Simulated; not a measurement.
# In2S3 (alpha (ferroelectric) quintuple layer): band edges against the vacuum level

How far do hybrids and GW move each band edge of In2S3 (alpha (ferroelectric) quintuple layer) on an absolute scale?

Calculated with an electronic-structure code; density functionals and G0W0, plane waves, PAW, Coulomb interaction cut off across the vacuum.

Most raw output is cut from this account.

### Step 1. Starting point

The cell holds 5 atoms: 3 S and 2 In. Its edges and angles: a = 3.928 Å, b = 3.928 Å, c = 36.000 Å, α = 90.0°, β = 90.0°, γ = 120.0°. Vacuum lies along c.

The structure was relaxed with PBE. The runs that relaxed it are not among those shown. The default PAW set here is soft_2. Its files were made with PBE. The Coulomb interaction is cut off across the vacuum.

### Step 2. PBE, 6×6×1 mesh

Levels along a band path, at the cheap level, show where the edges lie and whether the meshes to come will hold them.

This step: DFT, PBE, plane waves, PAW.

The input, input.yaml:

```yaml
crystal:
  lattice:
    - [3.9280832381, 0.0, 0.0]
    - [-1.9640416191, 3.4018198724, 0.0]
    - [0.0, 0.0, 36.0]
  atoms:
    - { symbol: S, position: [0.0, 0.0, 0.5887208904] }
    - { symbol: In, position: [0.3333333333, 0.6666666667, 0.5569093653] }
    - { symbol: S, position: [0.3333333333, 0.6666666667, 0.489955579] }
    - { symbol: In, position: [0.6666666667, 0.3333333333, 0.4447571059] }
    - { symbol: S, position: [0.0, 0.0, 0.4112791096] }
  periodic: [true, true, false]
kpoints:
  mp_grid: { grid: [6, 6, 1] }
  band_path:
    path:
      - [0, 0, 0]
      - [0.5, 0, 0]
      - [0.3333333333333, 0.3333333333333, 0]
      - [0, 0, 0]
    npoints: 10
hamiltonian:
  xc: pbe
scf:
  occupations: { method: fermi_dirac, width: 0.02 }
  n_extra_bands: 5
output:
  eigenvalues: true
  forces: true
  stress: true
  write_density: true
  write_potential: true
  elf: true
  volumetric_format: npy
```

Run with:

```
> dft run input.yaml --threads 8 --pin off --max-ram 17510MiB --backend cpu --events-out ev --progress --plain --runs-dir out
```

Wall time 2.8 s (8 threads of Intel Xeon 6975P-C (Granite Rapids), shared host); peak memory 1.1 GiB.

This step gave:

```yaml
filled_bands: 22
gap: 1.163 eV
valence_top_at: k = (0.000, 0.167, 0.000)
conduction_bottom_at: Γ
least_direct_gap: 1.239 eV
cell_height: 36 Å
thickness_between_outer_atoms: 6.388 Å
ionisation_potential_top_face: 5.628 eV
electron_affinity_top_face: 4.465 eV
```

The gap is indirect, with the least direct gap 0.08 eV higher.

The planar mean of the electrostatic potential energy by height above the sheet's middle:

```tsv
height above the sheet's middle (Å)	planar mean of the electrostatic potential energy (eV)
-10.0	0.707
-9.5	0.707
-9.0	0.707
-8.5	0.707
-8.0	0.707
-7.5	0.707
-7.0	0.707
-6.5	0.706
-6.0	0.701
-5.5	0.678
-5.0	0.572
-4.5	0.0728
-4.0	-2.36
-3.5	-8.00
-3.0	-10.7
-2.5	-12.3
-2.0	-12.7
-1.5	-10.3
-1.0	-7.68
-0.5	-8.82
0.0	-7.50
0.5	-3.39
1.0	-4.34
1.5	-10.2
2.0	-13.9
2.5	-14.2
3.0	-12.5
3.5	-9.52
4.0	-3.80
4.5	-1.35
5.0	-0.845
5.5	-0.738
6.0	-0.714
6.5	-0.709
7.0	-0.708
7.5	-0.708
8.0	-0.708
8.5	-0.708
9.0	-0.708
9.5	-0.708
10.0	-0.708
```

### Step 3. HSE06, 3×3×1 mesh

HSE06 mixes in a quarter of exact exchange at short range. Exchange couples all pairs of k points, which makes a full band path dear, so levels are read on the mesh and at chosen points.

This step: DFT, HSE06, plane waves, PAW.

Edit input.yaml of step 2 so:

```diff
@@ -13,19 +13,18 @@
 kpoints:
-  mp_grid: { grid: [6, 6, 1] }
+  mp_grid: { grid: [3, 3, 1] }
   band_path:
     path:
-      - [0, 0, 0]
-      - [0.5, 0, 0]
-      - [0.3333333333333, 0.3333333333333, 0]
-      - [0, 0, 0]
-    npoints: 10
+      - [0.0, 0.0, 0.0]
+      - [0.5, 0.0, 0.0]
+      - [0.3333333333, 0.3333333333, 0.0]
+      - [0.0, 0.1666666667, 0.0]
+    npoints: 1
 hamiltonian:
-  xc: pbe
+  xc: hse06
 scf:
-  occupations: { method: fermi_dirac, width: 0.02 }
+  occupations: { method: fixed }
   n_extra_bands: 5
+  convergence: { dr2_threshold: 1.0e-10 }
 output:
   eigenvalues: true
-  forces: true
-  stress: true
   write_density: true
```

Elapsed: 31 s, on 8 threads; peak memory 1.3 GiB.

This step gave:

```
gap                             : 2.019 eV
valence top at                  : k = (0.000, 0.167, 0.000)
conduction bottom at            : Γ
least direct gap                : 2.077 eV
cell height                     : 36 Å
thickness between outer atoms   : 6.388 Å
ionisation potential (top face) : 6.130 eV
electron affinity (top face)    : 4.111 eV
exact-exchange fraction         : 0.25
```

The gap stands +0.86 eV against PBE.

### Step 4. PBE0, 3×3×1 mesh

PBE0 keeps its quarter of exact exchange at all distances, which suits crystals with ε∞ near 4 best.

This step: DFT, PBE0, plane waves, PAW.

Edit input.yaml of step 3 so:

```diff
@@ -22,3 +22,3 @@
 hamiltonian:
-  xc: hse06
+  xc: pbe0
 scf:
@@ -26,3 +26,2 @@
   n_extra_bands: 5
-  convergence: { dr2_threshold: 1.0e-10 }
 output:
```

The job ended after 42 s (8 threads; peak memory 1.3 GiB; 3.3 min of CPU time).

Numbers from this step:

```
gap                             : 2.708 eV
valence top at                  : k = (0.000, 0.167, 0.000)
conduction bottom at            : Γ
least direct gap                : 2.775 eV
ionisation potential (top face) : 6.483 eV
electron affinity (top face)    : 3.775 eV
```

The gap stands +1.55 eV against PBE.

### Step 5. G0W0@PBE, 116 bands, 6×6×1 mesh

G0W0 replaces the xc potential by the self-energy, built once from these orbitals. Only a window of levels is corrected, while the sums run over the empty bands that the input names.

This step: G0W0 on PBE, plane waves, PAW.

The input, input.yaml:

```yaml
crystal:
  lattice:
    - [3.9280832381, 0.0, 0.0]
    - [-1.9640416191, 3.4018198724, 0.0]
    - [0.0, 0.0, 36.0]
  atoms:
    - { symbol: S, position: [0.0, 0.0, 0.5887208904] }
    - { symbol: In, position: [0.3333333333, 0.6666666667, 0.5569093653] }
    - { symbol: S, position: [0.3333333333, 0.6666666667, 0.489955579] }
    - { symbol: In, position: [0.6666666667, 0.3333333333, 0.4447571059] }
    - { symbol: S, position: [0.0, 0.0, 0.4112791096] }
  periodic: [true, true, false]
kpoints:
  mp_grid: { grid: [6, 6, 1] }
hamiltonian:
  xc: pbe
scf:
  occupations: { method: fixed }
gw:
  n_empty_bands: 94
  ecut_chi: 19.5
  qp_bands: [v2, c2]
  qp_kpoints: band_edges
  screening: { model: contour_deformation }
```

Elapsed: 17 s, on 8 threads; peak memory 2 GiB.

This step gave:

| Item | Value |
| --- | --- |
| bands summed | 116 |
| plane waves in the screening matrix | 115 |
| G0W0 gap on the mesh | 2.379 eV |
| k of the valence top | 0, 0.1667, 0 |
| k of the conduction bottom | 0, 0, 0 |
| starting gap on the mesh | 1.163 eV |
| least direct G0W0 gap on the computed points | 2.455 eV |

The gap on the mesh goes from 1.16 eV to 2.38 eV, a correction of +1.22 eV. Between the two edge states, bare exchange in place of the xc potential would open the gap by 6.11 eV, and correlation takes back 4.89 eV.

### Step 6. G0W0@PBE, 288 bands, 6×6×1 mesh

Bands and screening cutoff are moved together, since each hides the error of the other.

Edit input.yaml of step 5 so:

```diff
@@ -19,4 +19,4 @@
 gw:
-  n_empty_bands: 94
-  ecut_chi: 19.5
+  n_empty_bands: 266
+  ecut_chi: 39.0
   qp_bands: [v2, c2]
```

The job ended after 74 s (8 threads; peak memory 5.9 GiB; 6.6 min of CPU time).

This step gave:

| Property | Result |
| --- | --- |
| bands summed | 288 |
| plane waves in the screening matrix | 217 |
| G0W0 gap on the mesh | 2.292 eV |
| k of the valence top | 0, 0.1667, 0 |
| k of the conduction bottom | 0, 0, 0 |
| starting gap on the mesh | 1.163 eV |
| least direct G0W0 gap on the computed points | 2.367 eV |

Against the run with 6×6×1 mesh, 94 empty bands, screening to 19.5 eV, the gap moves by −0.09 eV.

### Step 7. G0W0@PBE, 594 bands, 6×6×1 mesh

Edit input.yaml of step 6 so:

```diff
@@ -18,5 +18,6 @@
   occupations: { method: fixed }
+  convergence: { dr2_threshold: 1.0e-10 }
 gw:
-  n_empty_bands: 266
-  ecut_chi: 39.0
+  n_empty_bands: 572
+  ecut_chi: 65.0
   qp_bands: [v2, c2]
```

Elapsed: 2.8 min, on 8 threads; peak memory 13 GiB; 19 min of CPU time.

Numbers from this step:

```
bands summed                                 : 594
plane waves in the screening matrix          : 605
G0W0 gap on the mesh                         : 2.320 eV
k of the valence top                         : 0, 0.1667, 0
k of the conduction bottom                   : 0, 0, 0
starting gap on the mesh                     : 1.163 eV
least direct G0W0 gap on the computed points : 2.390 eV
```

Against the run with 6×6×1 mesh, 266 empty bands, screening to 39 eV, the gap moves by +0.03 eV.

### Step 8. G0W0@PBE, 1073 bands, 6×6×1 mesh

Edit input.yaml of step 7 so:

```diff
@@ -18,6 +18,5 @@
   occupations: { method: fixed }
-  convergence: { dr2_threshold: 1.0e-10 }
 gw:
-  n_empty_bands: 572
-  ecut_chi: 65.0
+  n_empty_bands: 1051
+  ecut_chi: 97.5
   qp_bands: [v2, c2]
```

Elapsed: 14 min, on 8 threads; peak memory 15 GiB; 85 min of CPU time.

This step gave:

- bands summed: 1073
- plane waves in the screening matrix: 1059
- G0W0 gap on the mesh: 2.353 eV
- k of the valence top: 0, 0.1667, 0
- k of the conduction bottom: 0, 0, 0
- starting gap on the mesh: 1.163 eV
- least direct G0W0 gap on the computed points: 2.420 eV

Against the run with 6×6×1 mesh, 572 empty bands, screening to 65 eV, the gap moves by +0.03 eV.

### Step 9. Edges on one scale

Energies in eV below the vacuum level of the top face. Times are wall times on 8 threads of Intel Xeon 6975P-C (Granite Rapids), shared host, good to a factor of about two.

```tsv
level	mesh	ionisation potential	electron affinity	difference	time
PBE	6×6×1	5.63	4.46	1.16	2.8 s
HSE06	3×3×1	6.13	4.11	2.02	31 s
PBE0	3×3×1	6.48	3.78	2.71	42 s
G0W0@PBE, 116 bands	6×6×1	5.75	3.37	2.38	17 s
G0W0@PBE, 288 bands	6×6×1	5.93	3.63	2.29	74 s
G0W0@PBE, 594 bands	6×6×1	6.15	3.83	2.32	2.8 min
G0W0@PBE, 1073 bands	6×6×1	6.33	3.98	2.35	14 min
```

### Step 10. Results

- PBE: IP 5.63 eV, EA 4.46 eV
- HSE06: IP 6.13 eV, EA 4.11 eV
- PBE0: IP 6.48 eV, EA 3.78 eV
- G0W0@PBE, 1073 bands (short of the band limit): IP 6.33 eV, EA 3.98 eV
- estimated G0W0 limit: IP 6.55 eV, EA 4.16 eV
- known limits: not at the basis limit; coarse mesh for a sheet; no spin-orbit coupling

What this shows: From 116 to 1073 bands the ionisation potential grows by +0.58 eV while the gap changes by −0.03 eV. A line in one over the bands estimates limits of 6.55 eV and 4.16 eV; the pair below gives 6.36 eV for the first, so the estimate is still climbing and is likely low. Against PBE, G0W0 at that limit moves the valence edge by −0.92 eV and the conduction edge by +0.31 eV. The sheet has a dipole: the vacuum levels of its two faces differ (by 1.41 eV in one of the runs), so the bottom face's values shift. Absolute G0W0 levels, the valence edge above all, usually converge more slowly with bands than the gap, and all values hold for this one mesh. The mesh in the plane is coarse for a sheet; gap and any exciton binding can still move on denser ones. The many-body steps are scalar-relativistic: spin-orbit coupling is not in them.

[Paths, hosts, dates, memory and timing lines, banners, echoed tables and standing remarks are left out of the program output.]

[Logs are printed without paths, hosts, clocks, repeated set-up lines and the standing remarks that a program may print on its own settings, such as how far it seeks lower states.]

[Runs of the session that timed out or met a known fault of the program may be left out.]

[Cells called generated may have been cut or substituted from an entry of the Crystallography Open Database or the Materials Project.]

[Hosts, paths, dates, database ids (printed as entryN), source tags and the programs' standing remarks are cut or masked in the printed files.]
